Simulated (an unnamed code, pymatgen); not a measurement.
# What cell gives these lines?

A single-phase powder gives the lines below with Cu Kα (mean) X-rays, λ = 1.54184 Å. It contains I, Ni and Sc. Its calculated density is 5.64 g/cm³.

The pattern is calculated, not measured: kinematic powder X-ray diffraction, neutral independent atoms without anomalous dispersion, Lorentz-polarisation factor of an unpolarised beam without monochromator (pymatgen; isotropic B of 1.33 Å² (I), 1.18 Å² (Ni) and 1.36 Å² (Sc)). Listed are all lines between 5° and 80°.

```tsv
2θ (°)	I
11.542	5.4
23.204	32.2
26.743	27.6
29.213	40.2
35.116	1.1
35.694	100.0
44.681	14.9
47.226	45.2
47.434	11.1
48.785	0.5
53.258	17.0
55.100	3.1
55.287	8.8
56.501	5.1
60.191	1.1
60.368	0.4
60.577	16.7
67.037	3.5
67.203	4.1
69.173	17.2
74.218	1.7
75.448	2.1
75.607	2.9
76.642	3.5
```

Q: What are the crystal system, the lattice parameters and the possible space groups?

The lines index on hexagonal axes, where 1/d² = 4(h² + hk + k²)/(3a²) + l²/c². Least squares over the listed lines gives 4/(3a²) = 0.089989 and 1/c² = 0.017014 Å⁻².

```
2θ (°)  1/d² obs  hkl  1/d² calc
11.542   0.01701  001    0.01701
23.204   0.06805  002    0.06805
26.743   0.08999  100    0.08999
29.213   0.10700  101    0.10700
35.116   0.15313  003    0.15312
35.694   0.15804  102    0.15804
44.681   0.24311  103    0.24311
47.226   0.26997  110    0.26997
47.434   0.27221  004    0.27222
48.785   0.28698  111    0.28698
53.258   0.33802  112    0.33802
55.100   0.35995  200    0.35995
55.287   0.36221  104    0.36220
56.501   0.37697  201    0.37697
```

(The table shows the first 14 lines; the rest index alike.) Cell: a = 3.8492 Å, c = 7.6666 Å; volume 98.4 Å³.

In the true structure no condition holds for general hkl: the lattice is primitive. The space group sets no further condition on zones or rows. Absences alone leave P3, P-3, P312, P321, P3m1, P31m, P-31m, P-3m1, P6, P-6, P6/m, P622, P6mm, P-6m2, P-62m and P6/mmm; intensities must choose among them.

The cell's mass is ρV/1.6605 = 334 u, which 1 × Sc2Ni2I (334.20 u each) matches.

The pattern was computed from this structure, Sc₂Ni₂I, P-6m2 (no. 187):

| site | atom | x | y | z |
| --- | --- | --- | --- | --- |
| 1f | I | 2/3 | 1/3 | 1/2 |
| 1e | Ni | 2/3 | 1/3 | 0 |
| 1c | Ni | 1/3 | 2/3 | 0 |
| 2g | Sc | 0 | 0 | 0.7930 |

A made-up structure: cell and coordinates come from a PBEsol relaxation of a made-up starting structure.

What the underlying runs cost (Sc2Ni2I), all on 4 threads of Arm Neoverse V1, shared host:

| program | run | level | atoms | k-mesh | cutoff | wall time |
| --- | --- | --- | --- | --- | --- | --- |
| pymatgen | X-ray powder pattern | – | – | – | – | 1.7 s |
| unnamed code | cell relaxation | PBEsol, spin-polarised | 5 | 8×8×4 | 420 eV | 96 s |

[Logs are printed without paths, hosts, clocks, repeated set-up lines and the standing remarks that a program may print on its own settings, such as how far it seeks lower states.]

[A formula made up here can match a known compound.]
